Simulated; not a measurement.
The compound is NiO2 (1T sheet).

The cell holds 3 atoms: 1 Ni and 2 O. Cell: a = 2.784 Å, b = 2.784 Å, c = 28.628 Å, α = 90.0°, β = 90.0°, γ = 120.0°. Vacuum lies along c.

```xyz
3
Lattice="0.0000 1.9683 1.9683 1.9683 -1.9683 0.0000 16.5284 16.5284 -16.5284" Properties=species:S:1:pos:R:3
Ni    5.3157    5.3157   -5.3157
O     7.1666    5.1984   -5.1984
O     5.4330    5.4330   -3.4647
```

The structure was relaxed with PBEsol. The structure was generated from a model, not taken from a measurement. The runs that relaxed it are not among those shown. The program's search for lower electronic states was switched off, so nothing shows that the state found is the lowest. PAW set soft_2, made with PBE.

A constrained-RPA run (non-magnetic PBEsol; Ni eg, bands c1 to c2, 6×6×1 mesh, medium accuracy) builds 2 functions on bands 1.2 eV wide, with 0.0 electrons in the window. The bare on-site interaction is 13.4 eV and the bare J 0.70 eV.

Question: What U and J survive the screening?

On the Ni eg shell, U = 2.54 eV (19 % of the bare value), U′ = 1.91 eV, J = 0.32 eV.

The parent state is non-magnetic and the interaction static (zero frequency); U depends on the window and the orbitals, so it belongs to this model alone.

Measured cost: 41 s on 4 threads of Arm Neoverse V2, shared host (SCF and constrained RPA, PBEsol, NiO2, 3 atoms, k-mesh 12×12×1, cutoff 420 eV, screening k-mesh 6×6×1).

[Paths, hosts, dates, memory and timing lines, banners, echoed tables and standing remarks are left out of the program output.]

[Logs are printed without paths, hosts, clocks, repeated set-up lines and the standing remarks that a program may print on its own settings, such as how far it seeks lower states.]

[Runs of the session that timed out or met a known fault of the program may be left out.]

[Hosts, paths, dates, database ids (printed as entryN), source tags and the programs' standing remarks are cut or masked in the printed files.]
